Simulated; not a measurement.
# Equilibrium shape and Gibbs–Thomson shift of a small bcc vanadium crystal

## Problem

A small vanadium particle stands in vacuum, clean and free of any support. Its faces decide which sites it offers to a gas, and its excess chemical potential drives the loss of atoms to larger particles when it is heated. Both follow from the surface energies of its faces.

The surface energies below come from slabs of increasing thickness. A line is fitted to the total energy against the number of layers for the four thickest slabs, and its intercept, divided by the area of both sides, is $\gamma$. Thinner slabs are left out because their two faces still interact. The atoms were held at their bulk positions.

| quantity | symbol | value | unit | origin |
| --- | --- | --- | --- | --- |
| surface energy of (100), intercept of E(N) over unrelaxed slabs | $\gamma_{100}$ | 2.65 | J/m² | computed [1] |
| surface energy of (110), intercept of E(N) over unrelaxed slabs | $\gamma_{110}$ | 2.54 | J/m² | computed [1] |
| surface energy of (111), intercept of E(N) over unrelaxed slabs | $\gamma_{111}$ | 3.06 | J/m² | computed [1] |
| volume an atom | $\Omega$ | 13.77 | Å³ | from the measured lattice constant |
| distance of the (110) faces from the centre | $h$ | 1.5 | nm | chosen condition |
| temperature | $T$ | 600 | K | chosen condition |

[1] Computed: unnamed code, plane-wave DFT, PBE, built-in PAW.

Constants: $e$ = 1.6022×10⁻¹⁹ C; $k_B$ = 8.6173×10⁻⁵ eV/K.

1. Which of the three families of faces appear on the equilibrium crystal?
2. How is the area shared, and what is the mean surface energy?
3. By how much is the chemical potential raised when the (110) faces lie at distance $h$ from the centre, and what does this do to the equilibrium vapour pressure at temperature $T$?
4. Could the ratio of the (100) and (110) energies have been found by counting lost neighbours?

## Wulff's rule and the pressure of the surface

Let face $i$ have area $A_i$ and distance $h_i$ from the centre. The volume is $V=\frac13\sum_i h_iA_i$, and moving the faces outward changes it by $dV=\sum_i A_i\,dh_i$. Differentiating the first expression and using the second gives

$$\sum_i h_i\,dA_i = 2\,dV .$$

At equilibrium the surface energy is stationary at fixed volume, so $\sum_i\gamma_i\,dA_i=\lambda\,dV$. This is satisfied by $\gamma_i=\lambda h_i/2$: the distance of each face is proportional to its surface energy. The multiplier $\lambda=2\gamma_i/h_i$ is the energy cost per added volume, so an added atom costs

$$\Delta\mu=\frac{2\gamma_i\Omega}{h_i},$$

the same for every face. Edge and corner energies are neglected, and $\gamma_i$ is taken as independent of size.

## Which faces cut the body

The twelve {110} planes alone bound a rhombic dodecahedron. Its fourfold corners lie at $\sqrt2\,h$ along ⟨100⟩ and its threefold corners at $\sqrt{3/2}\,h$ along ⟨111⟩. A further face appears only if its plane passes inside the corner. The ratios are

$$r=\frac{\gamma_{100}}{\gamma_{110}}=\frac{2.65}{2.54}=1.043,\qquad
q=\frac{\gamma_{111}}{\gamma_{110}}=\frac{3.06}{2.54}=1.205 .$$

Since $r$ is well below $\sqrt2$, the (100) faces are present. The ratio $q$ is below $\sqrt{3/2}$ by only about 0.02, so (111) appears as a very small face. For $h=1.5$ nm the cut is some 0.03 nm deep, a fraction of an atomic diameter. On a particle of this size the (111) face therefore has no physical meaning, and it is left out of the hand calculation.

## Areas of the truncated dodecahedron

The (100) plane removes from each fourfold corner a pyramid of height

$$\frac{t}{h}=\sqrt2-1.043=0.371 .$$

It leaves a square of area $4t^2$ and takes a triangle of area $\sqrt2\,t^2$ from each of four rhombi. Each rhombus has area $\sqrt2\,h^2$ and loses two such triangles. Hence

$$\frac{A_{100}}{h^2}=6\times4\times0.371^2=3.30,$$

$$\frac{A_{110}}{h^2}=12\sqrt2\,(1-2\times0.371^2)=12.30 .$$

The share of (100) and the mean surface energy are

$$x_{100}=\frac{3.30}{3.30+12.30}=21.2\ \%,$$

$$\bar\gamma=\frac{3.30\times2.65+12.30\times2.54}{15.60}=\frac{39.99}{15.60}=2.56\ \text{J/m}^2 .$$

The construction with all three families can be done numerically. Each of the 26 planes is placed at a distance proportional to its $\gamma$. Every intersection of three planes that lies outside none of the others is a corner of the crystal, and the polygon areas follow from the corners on each plane.

Shares of area in the full construction (numerical Wulff construction):

| face | share (%) |
| --- | --- |
| (111) | 0.214 |
| (100) | 21.2 |
| (110) | 78.6 |

The share of (100) reacts strongly to $r$: a fall of $r$ by 1 % raises it by a little over one percentage point. The mean energy hardly moves, because it must lie between two nearly equal values.

## Chemical potential of the particle

With $1\ \text{Å}^3=10^{-30}\ \text{m}^3$,

$$\Delta\mu=\frac{2\times2.54\times13.77\times10^{-30}}{1.500\times10^{-9}}\ \text{J}
=\frac{6.995\times10^{-29}}{1.500\times10^{-9}}\ \text{J}.$$

Division by $1.6022\times10^{-19}$ J/eV gives $\Delta\mu=291$ meV. For a dilute monatomic vapour,

$$\frac{p}{p_\infty}=\exp\!\left(\frac{0.291}{8.6173\times10^{-5}\times600}\right)=278 .$$

The vapour pressure of vanadium at 600 K is negligible even after this increase. The factor matters more for the dilute adatoms on a support, whose equilibrium density rises by the same amount and feeds the growth of larger particles.

An error of 10 % in $\gamma$ changes $\Delta\mu$ by 10 %, but it multiplies or divides the factor of 278 by about 1.8.

## Counting lost neighbours

If the binding energy of an atom grows as the square root of its coordination, then

$$\gamma\propto\frac1A\sum_l\left(1-\sqrt{Z_l/Z_B}\right),$$

where $l$ runs over the layers and $A$ is the area of the surface cell. With second neighbours at half weight, the bulk value is $Z_B=8+6/2=11$. A (110) surface atom keeps six nearest and four second neighbours. On (100) the top atom keeps four and five, and the atom below it keeps eight and five. The cell areas are $a^2/\sqrt2$ for (110) and $a^2$ for (100), so

$$r_{bb}=\frac{1}{\sqrt2}\,
\frac{\left(1-\sqrt{6.5/11}\right)+\left(1-\sqrt{10.5/11}\right)}{1-\sqrt{8/11}}=1.22 .$$

| quantity | estimate | reference | unit | estimate less reference |
| --- | --- | --- | --- | --- |
| share of (100) | 21.2 | 21.2 (a) | % | 0 |
| mean surface energy | 2.56 | 2.56 (a) | J/m² | 0 (+0.0 %) |
| ratio of (100) to (110), broken bonds | 1.22 | 1.04 (b) | – | +0.180 (+17.3 %) |

(a) Numerical Wulff construction with all three families of faces and the same energies.

(b) Full calculation: the ratio of the slab values in the data.

The first two rows test only the neglect of (111), since both sides use the same energies. The last row is a real failure: a ratio of 1.22 would roughly halve $t$ and cut the (100) area to about a quarter.

Much of this miss can come from the chosen weight of the second neighbours. In the same formula, full weight gives about 1.1 and zero weight about 1.5. The count therefore cannot fix the ratio as closely as the shape requires. The directional bonding of the partly filled d band, which a neighbour count ignores, may also contribute; that is a conjecture.

## How far the result holds

The crystal is a {110} dodecahedron with its six fourfold corners cut off by (100) squares. This form is robust: even if the two energies were equal, (100) would hold only about a quarter of the area. The exact share is less secure. An error of PBE common to all faces cancels from the shape, but an error of a few per cent in $r$ does not.

For $\Delta\mu$ the known errors oppose each other. PBE tends to give surface energies too low, while unrelaxed slabs give them too high. Edge and corner atoms, numerous at this size, should raise $\Delta\mu$ further. Vanadium also binds oxygen strongly, and an adsorbed layer can reorder the faces.

The next calculation should relax the slabs. This lowers every $\gamma$, and so $\Delta\mu$, and it should lower the more open (100) and (111) faces most, enlarging both at the expense of (110). It should also include (211), whose planes cut the edges between neighbouring (110) faces. The (211) normal lies 30° from each of the two (110) normals, so (211) appears if $\gamma_{211}<2\gamma_{110}/\sqrt3$, that is, if it costs less than about 15 % more than (110). It would then take further area from (110).

Measured cost of this study's runs, whether or not they are used above (SCF, PBE, V, 1 to 13 atoms, cutoff 420 eV), on shared hosts:

| k-mesh | hardware | runs | wall time |
| --- | --- | --- | --- |
| 11×11×1 to 16×16×1 | 2 threads of Arm Neoverse N1 | 18 | 9.1 s to 8.1 min each |
| 14×14×1 | 2 threads of Intel Xeon 6975P-C (Granite Rapids) | 9 | 5.4 s to 2.5 min each |
